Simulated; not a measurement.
# Pulling apart: apex to apex contact, between Al (111) faces with adatoms, part 4 of 6

Wanted: the geometry, energy and conductance at each step of a pull.

DFT PBE, plane waves, PAW; relaxation of a junction, electrodes held but for their tips (the session's first sound run).

So far, conductance of the junction (G₀): step 3 (transmission between the leads, displacement 0 Å) 1.19; step 5 (displacement 0.35 Å) 1.18; step 7 (displacement 0.7 Å) 1.14.

**8. Relaxation of the scattering region, displacement 1.05 Å**

This step: DFT PBE, plane waves, PAW; relaxation of a junction, electrodes held but for their tips.

The electrodes are moved to a displacement of 1.05 Å, starting from the last relaxed geometry, with the added length put in thirds behind each tip atom and into one gap between the tips; the free atoms then relax.

The cell differs from the one that the last finished run ended in (c 16.939 → 17.289 Å).

input.yaml

```yaml
crystal:
  lattice:
    - [8.570134188, 0.0, 0.0]
    - [4.285067094, 7.4219539206, 0.0]
    - [0.0, 0.0, 17.2894614693]
  atoms:
    - { symbol: Al, position: [0.833333333, 0.833333333, 0.0] }
    - { symbol: Al, position: [0.833333333, 0.166666667, 0.0] }
    - { symbol: Al, position: [0.833333333, 0.5, 0.0] }
    - { symbol: Al, position: [0.166666667, 0.833333333, 0.0] }
    - { symbol: Al, position: [0.166666667, 0.166666667, 0.0] }
    - { symbol: Al, position: [0.166666667, 0.5, 0.0] }
    - { symbol: Al, position: [0.5, 0.833333333, 0.0] }
    - { symbol: Al, position: [0.5, 0.166666667, 0.0] }
    - { symbol: Al, position: [0.5, 0.5, 0.0] }
    - { symbol: Al, position: [0.944444444, 0.944444444, 0.134908487] }
    - { symbol: Al, position: [0.944444444, 0.277777778, 0.134908487] }
    - { symbol: Al, position: [0.944444444, 0.611111111, 0.134908487] }
    - { symbol: Al, position: [0.277777778, 0.944444444, 0.134908487] }
    - { symbol: Al, position: [0.277777778, 0.277777778, 0.134908487] }
    - { symbol: Al, position: [0.277777778, 0.611111111, 0.134908487] }
    - { symbol: Al, position: [0.611111111, 0.944444444, 0.134908487] }
    - { symbol: Al, position: [0.611111111, 0.277777778, 0.134908487] }
    - { symbol: Al, position: [0.611111111, 0.611111111, 0.134908487] }
    - { symbol: Al, position: [0.055555556, 0.055555556, 0.269816974] }
    - { symbol: Al, position: [0.055555556, 0.388888889, 0.269816974] }
    - { symbol: Al, position: [0.055555556, 0.722222222, 0.269816974] }
    - { symbol: Al, position: [0.388888889, 0.055555556, 0.269816974] }
    - { symbol: Al, position: [0.388888889, 0.388888889, 0.269816974] }
    - { symbol: Al, position: [0.388888889, 0.722222222, 0.269816974] }
    - { symbol: Al, position: [0.722222222, 0.055555556, 0.269816974] }
    - { symbol: Al, position: [0.722222222, 0.388888889, 0.269816974] }
    - { symbol: Al, position: [0.722222222, 0.722222222, 0.269816974] }
    - { symbol: Al, position: [0.5, 0.5, 0.413192291] }
    - { symbol: Al, position: [0.5, 0.5, 0.586807709] }
    - { symbol: Al, position: [0.277777778, 0.277777778, 0.730183026] }
    - { symbol: Al, position: [0.277777778, 0.611111111, 0.730183026] }
    - { symbol: Al, position: [0.277777778, 0.944444444, 0.730183026] }
    - { symbol: Al, position: [0.611111111, 0.277777778, 0.730183026] }
    - { symbol: Al, position: [0.611111111, 0.611111111, 0.730183026] }
    - { symbol: Al, position: [0.611111111, 0.944444444, 0.730183026] }
    - { symbol: Al, position: [0.944444444, 0.277777778, 0.730183026] }
    - { symbol: Al, position: [0.944444444, 0.611111111, 0.730183026] }
    - { symbol: Al, position: [0.944444444, 0.944444444, 0.730183026] }
    - { symbol: Al, position: [0.388888889, 0.388888889, 0.865091513] }
    - { symbol: Al, position: [0.388888889, 0.722222222, 0.865091513] }
    - { symbol: Al, position: [0.388888889, 0.055555556, 0.865091513] }
    - { symbol: Al, position: [0.722222222, 0.388888889, 0.865091513] }
    - { symbol: Al, position: [0.722222222, 0.722222222, 0.865091513] }
    - { symbol: Al, position: [0.722222222, 0.055555556, 0.865091513] }
    - { symbol: Al, position: [0.055555556, 0.388888889, 0.865091513] }
    - { symbol: Al, position: [0.055555556, 0.722222222, 0.865091513] }
    - { symbol: Al, position: [0.055555556, 0.055555556, 0.865091513] }
kpoints:
  mp_grid: { grid: [2, 2, 1] }
scf:
  occupations: { method: fermi_dirac, width: 0.1 }
hamiltonian:
  xc: pbe
relax:
  constraints:
    - { sites: [0, 1, 2, 3, 4, 5, 6, 7, 8, 9, 10, 11, 12, 13, 14, 15, 16, 17, 18, 19, 20, 21, 22, 23, 24, 25, 26, 29, 30, 31, 32, 33, 34, 35, 36, 37, 38, 39, 40, 41, 42, 43, 44, 45, 46] }
  f_tol: 0.05
  max_steps: 45
```

Command:

```bash
$ dft run input.yaml --threads 16 --pin off --max-ram 61440MiB --backend cuda --events-out ev --progress --plain --runs-dir out --max-vram 78GiB
```

Numbers of over 12 decimals in the logs are rounded to 6 here.

The program printed:

```text
[...]
GPU FFT provider: cuFFT
GPU libraries: cuBLAS 13.8.1, cuFFT 12.4.0, cuSOLVER 12.3.2
[...]
Crystal: 47 atoms, lattice volume = 1099.733 Å³
Basis set: ecut = 420 eV, 21519 PW (Γ), exchange–correlation on 120×120×240 points (8 copies of the dense FFT grid, shifted against one another)
Bands: 118, of which v1, the nominal top of the filled ones, is band 71 counted from 1 (70 counted from 0)
[...]
- { symbol: Al, position: [0.166667, 0.166667, 0.0] }
    - { symbol: Al, position: [0.166667, 0.500000, 0.0] }
    - { symbol: Al, position: [0.5, 0.833333, 0.0] }
    - { symbol: Al, position: [0.500000, 0.166667, 0.0] }
[...]
- { symbol: Al, position: [0.722222222, 0.055556, 0.865092] }
    - { symbol: Al, position: [0.055556, 0.388889, 0.865092] }
    - { symbol: Al, position: [0.055556, 0.722222, 0.865092] }
    - { symbol: Al, position: [0.055556, 0.055556, 0.865092] }
[key lines of the parts left out:]
SCF converged after 6 iterations
Free energy (F): -25256.001345 eV
Fermi energy:    4.530271 eV
```

Elapsed: 1.9 s, on 1 × NVIDIA GB200 with 16 threads of Arm Neoverse V2, shared host; peak memory 1.2 GiB; 3.6 s of CPU time.

Relaxation path:

```tsv
step	energy less that of the first step (eV)	largest force component (eV/Å)
1	0.0000	0.2184
2	-0.0098	0.1234
3	-0.0146	0.0056
```

The run keeps the 12 symmetry operations that it works with, so distortions that break them were not tested.

The atoms that moved most (Å):

```tsv
atom	dx	dy	dz	length
Al29	0.000	0.000	0.067	0.067
Al28	0.000	0.000	-0.067	0.067
```

The largest force component on a free atom ends at 0.006 eV/Å, under the limit of 0.05. The apex atoms end 3.13 Å apart.

**9. Transmission, displacement 1.05 Å**

This step: DFT PBE, plane waves, PAW; transmission of a junction between electrodes.

The transmission is computed for this geometry in the same way.

input.yaml

```yaml
crystal:
  lattice:
    - [8.570134188, 0.0, 0.0]
    - [4.285067094, 7.4219539206, 0.0]
    - [0.0, 0.0, 17.2894614693]
  atoms:
    - { symbol: Al, position: [0.8333333333, 0.8333333333, 0.0] }
    - { symbol: Al, position: [0.833333333, 0.166666667, 0.0] }
    - { symbol: Al, position: [0.833333333, 0.5, 0.0] }
    - { symbol: Al, position: [0.166666667, 0.833333333, 0.0] }
    - { symbol: Al, position: [0.1666666667, 0.1666666667, 0.0] }
    - { symbol: Al, position: [0.166666667, 0.5, 0.0] }
    - { symbol: Al, position: [0.5, 0.833333333, 0.0] }
    - { symbol: Al, position: [0.5, 0.166666667, 0.0] }
    - { symbol: Al, position: [0.5, 0.5, 0.0] }
    - { symbol: Al, position: [0.9444444443, 0.9444444443, 0.134908487] }
    - { symbol: Al, position: [0.944444444, 0.277777778, 0.134908487] }
    - { symbol: Al, position: [0.9444444443, 0.6111111113, 0.134908487] }
    - { symbol: Al, position: [0.277777778, 0.944444444, 0.134908487] }
    - { symbol: Al, position: [0.277777778, 0.277777778, 0.134908487] }
    - { symbol: Al, position: [0.277777778, 0.611111111, 0.134908487] }
    - { symbol: Al, position: [0.6111111113, 0.9444444443, 0.134908487] }
    - { symbol: Al, position: [0.611111111, 0.277777778, 0.134908487] }
    - { symbol: Al, position: [0.611111111, 0.611111111, 0.134908487] }
    - { symbol: Al, position: [0.0555555557, 0.0555555557, 0.269816974] }
    - { symbol: Al, position: [0.0555555557, 0.3888888887, 0.269816974] }
    - { symbol: Al, position: [0.055555556, 0.722222222, 0.269816974] }
    - { symbol: Al, position: [0.3888888887, 0.0555555557, 0.269816974] }
    - { symbol: Al, position: [0.388888889, 0.388888889, 0.269816974] }
    - { symbol: Al, position: [0.388888889, 0.722222222, 0.269816974] }
    - { symbol: Al, position: [0.722222222, 0.055555556, 0.269816974] }
    - { symbol: Al, position: [0.722222222, 0.388888889, 0.269816974] }
    - { symbol: Al, position: [0.722222222, 0.722222222, 0.269816974] }
    - { symbol: Al, position: [0.5, 0.5, 0.409343278] }
    - { symbol: Al, position: [0.5, 0.5, 0.590656722] }
    - { symbol: Al, position: [0.277777778, 0.277777778, 0.730183026] }
    - { symbol: Al, position: [0.277777778, 0.611111111, 0.730183026] }
    - { symbol: Al, position: [0.277777778, 0.944444444, 0.730183026] }
    - { symbol: Al, position: [0.611111111, 0.277777778, 0.730183026] }
    - { symbol: Al, position: [0.611111111, 0.611111111, 0.730183026] }
    - { symbol: Al, position: [0.6111111113, 0.9444444443, 0.730183026] }
    - { symbol: Al, position: [0.944444444, 0.277777778, 0.730183026] }
    - { symbol: Al, position: [0.9444444443, 0.6111111113, 0.730183026] }
    - { symbol: Al, position: [0.9444444443, 0.9444444443, 0.730183026] }
    - { symbol: Al, position: [0.388888889, 0.388888889, 0.865091513] }
    - { symbol: Al, position: [0.388888889, 0.722222222, 0.865091513] }
    - { symbol: Al, position: [0.3888888887, 0.0555555557, 0.865091513] }
    - { symbol: Al, position: [0.722222222, 0.388888889, 0.865091513] }
    - { symbol: Al, position: [0.722222222, 0.722222222, 0.865091513] }
    - { symbol: Al, position: [0.722222222, 0.055555556, 0.865091513] }
    - { symbol: Al, position: [0.0555555557, 0.3888888887, 0.865091513] }
    - { symbol: Al, position: [0.055555556, 0.722222222, 0.865091513] }
    - { symbol: Al, position: [0.0555555557, 0.0555555557, 0.865091513] }
kpoints:
  mp_grid: { grid: [4, 4, 1] }
scf:
  occupations: { method: fermi_dirac, width: 0.1 }
hamiltonian:
  xc: pbe
output:
  transmission: { leads: [[38, 8]], e_range: [-0.5, 0.5], de: 0.035, kmesh: [4, 4] }
  write_potential: true
  write_density: true
  volumetric_format: npy
```

The program printed:

```text
[...]
GPU FFT provider: cuFFT
GPU libraries: cuBLAS 13.8.1, cuFFT 12.4.0, cuSOLVER 12.3.2
[...]
Crystal: 47 atoms, lattice volume = 1099.733 Å³
Basis set: ecut = 420 eV, 21519 PW (Γ)
Bands: 118, of which v1, the nominal top of the filled ones, is band 71 counted from 1 (70 counted from 0)
Symmetry: 12 space group operations
[...]
k-points: 4 of 16
[...]
--- Transmission ---
  basis      : 559 plane waves across, 22 finite elements along
  points     : 4, standing for a mesh of 4 x 4
  on the GPU : 4 of these points
[...]
filled         : 10.2 meV over the level at which it is neutral
    channels       : 1.206250e1 a spin
[...]
junction   : crystal 0 to crystal 0, 0.47 to 15.43 Å
    transmission   : 9.348511e-1 a spin
[...]
resistance     : 7.2382e-3 Ω µm² beyond half of each lead's own
[key lines of the parts left out:]
SCF converged after 7 iterations
Free energy (F): -25254.968316 eV
Fermi energy:    4.450696 eV
```

It took 40 s on 1 × NVIDIA GB200 with 16 threads; peak memory 5 GiB; 5.5 min of CPU time.

The conductance is 1.04 G₀. The conductance is 0.91 times that of the last run that gave one. The lead's Hamiltonian steps by 18.0 meV, which the program lets pass, though it counts in the error estimate. The largest term of the program's error estimate is 48 %, from the k-mesh.

**10. Relaxation of the scattering region, displacement 1.4 Å**

This step: DFT PBE, plane waves, PAW; relaxation of a junction, electrodes held but for their tips.

The electrodes are moved to a displacement of 1.4 Å, starting from the last relaxed geometry, with the added length put in thirds behind each tip atom and into one gap between the tips; the free atoms then relax.

The cell differs from the one that the last finished run ended in (c 17.289 → 17.639 Å).

input.yaml

```yaml
crystal:
  lattice:
    - [8.570134188, 0.0, 0.0]
    - [4.285067094, 7.4219539206, 0.0]
    - [0.0, 0.0, 17.6394614693]
  atoms:
    - { symbol: Al, position: [0.833333333, 0.833333333, 0.0] }
    - { symbol: Al, position: [0.833333333, 0.166666667, 0.0] }
    - { symbol: Al, position: [0.833333333, 0.5, 0.0] }
    - { symbol: Al, position: [0.166666667, 0.833333333, 0.0] }
    - { symbol: Al, position: [0.166666667, 0.166666667, 0.0] }
    - { symbol: Al, position: [0.166666667, 0.5, 0.0] }
    - { symbol: Al, position: [0.5, 0.833333333, 0.0] }
    - { symbol: Al, position: [0.5, 0.166666667, 0.0] }
    - { symbol: Al, position: [0.5, 0.5, 0.0] }
    - { symbol: Al, position: [0.944444444, 0.944444444, 0.13223165] }
    - { symbol: Al, position: [0.944444444, 0.277777778, 0.13223165] }
    - { symbol: Al, position: [0.944444444, 0.611111111, 0.13223165] }
    - { symbol: Al, position: [0.277777778, 0.944444444, 0.13223165] }
    - { symbol: Al, position: [0.277777778, 0.277777778, 0.13223165] }
    - { symbol: Al, position: [0.277777778, 0.611111111, 0.13223165] }
    - { symbol: Al, position: [0.611111111, 0.944444444, 0.13223165] }
    - { symbol: Al, position: [0.611111111, 0.277777778, 0.13223165] }
    - { symbol: Al, position: [0.611111111, 0.611111111, 0.13223165] }
    - { symbol: Al, position: [0.055555556, 0.055555556, 0.264463299] }
    - { symbol: Al, position: [0.055555556, 0.388888889, 0.264463299] }
    - { symbol: Al, position: [0.055555556, 0.722222222, 0.264463299] }
    - { symbol: Al, position: [0.388888889, 0.055555556, 0.264463299] }
    - { symbol: Al, position: [0.388888889, 0.388888889, 0.264463299] }
    - { symbol: Al, position: [0.388888889, 0.722222222, 0.264463299] }
    - { symbol: Al, position: [0.722222222, 0.055555556, 0.264463299] }
    - { symbol: Al, position: [0.722222222, 0.388888889, 0.264463299] }
    - { symbol: Al, position: [0.722222222, 0.722222222, 0.264463299] }
    - { symbol: Al, position: [0.5, 0.5, 0.407835098] }
    - { symbol: Al, position: [0.5, 0.5, 0.592164902] }
    - { symbol: Al, position: [0.277777778, 0.277777778, 0.735536701] }
    - { symbol: Al, position: [0.277777778, 0.611111111, 0.735536701] }
    - { symbol: Al, position: [0.277777778, 0.944444444, 0.735536701] }
    - { symbol: Al, position: [0.611111111, 0.277777778, 0.735536701] }
    - { symbol: Al, position: [0.611111111, 0.611111111, 0.735536701] }
    - { symbol: Al, position: [0.611111111, 0.944444444, 0.735536701] }
    - { symbol: Al, position: [0.944444444, 0.277777778, 0.735536701] }
    - { symbol: Al, position: [0.944444444, 0.611111111, 0.735536701] }
    - { symbol: Al, position: [0.944444444, 0.944444444, 0.735536701] }
    - { symbol: Al, position: [0.388888889, 0.388888889, 0.86776835] }
    - { symbol: Al, position: [0.388888889, 0.722222222, 0.86776835] }
    - { symbol: Al, position: [0.388888889, 0.055555556, 0.86776835] }
    - { symbol: Al, position: [0.722222222, 0.388888889, 0.86776835] }
    - { symbol: Al, position: [0.722222222, 0.722222222, 0.86776835] }
    - { symbol: Al, position: [0.722222222, 0.055555556, 0.86776835] }
    - { symbol: Al, position: [0.055555556, 0.388888889, 0.86776835] }
    - { symbol: Al, position: [0.055555556, 0.722222222, 0.86776835] }
    - { symbol: Al, position: [0.055555556, 0.055555556, 0.86776835] }
kpoints:
  mp_grid: { grid: [2, 2, 1] }
scf:
  occupations: { method: fermi_dirac, width: 0.1 }
hamiltonian:
  xc: pbe
relax:
  constraints:
    - { sites: [0, 1, 2, 3, 4, 5, 6, 7, 8, 9, 10, 11, 12, 13, 14, 15, 16, 17, 18, 19, 20, 21, 22, 23, 24, 25, 26, 29, 30, 31, 32, 33, 34, 35, 36, 37, 38, 39, 40, 41, 42, 43, 44, 45, 46] }
  f_tol: 0.05
  max_steps: 45
```

The program printed:

```text
[...]
GPU FFT provider: cuFFT
GPU libraries: cuBLAS 13.8.1, cuFFT 12.4.0, cuSOLVER 12.3.2
[...]
Crystal: 47 atoms, lattice volume = 1121.996 Å³
Basis set: ecut = 420 eV, 21869 PW (Γ), exchange–correlation on 120×120×240 points (8 copies of the dense FFT grid, shifted against one another)
Bands: 118, of which v1, the nominal top of the filled ones, is band 71 counted from 1 (70 counted from 0)
[...]
- { symbol: Al, position: [0.166667, 0.166667, 0.0] }
    - { symbol: Al, position: [0.166667, 0.500000, 0.0] }
    - { symbol: Al, position: [0.5, 0.833333, 0.0] }
    - { symbol: Al, position: [0.500000, 0.166667, 0.0] }
[...]
- { symbol: Al, position: [0.722222222, 0.055556, 0.867768] }
    - { symbol: Al, position: [0.055556, 0.388889, 0.867768] }
    - { symbol: Al, position: [0.055556, 0.722222, 0.867768] }
    - { symbol: Al, position: [0.055556, 0.055556, 0.867768] }
[key lines of the parts left out:]
SCF converged after 7 iterations
Free energy (F): -25255.823296 eV
Fermi energy:    4.364173 eV
```

Run time: 1.6 s. Hardware: 1 × NVIDIA GB200 with 16 threads; peak memory 1.2 GiB; 3.7 s of CPU time.

The largest force component on a free atom ends at 0.009 eV/Å, under the limit of 0.05. The apex atoms end 3.50 Å apart.

(Continued in part 5 of 6.)

[Logs are printed without paths, hosts, clocks, repeated set-up lines and the standing remarks that a program may print on its own settings, such as how far it seeks lower states.]

[Hosts, paths, dates, database ids (printed as entryN), source tags and the programs' standing remarks are cut or masked in the printed files.]
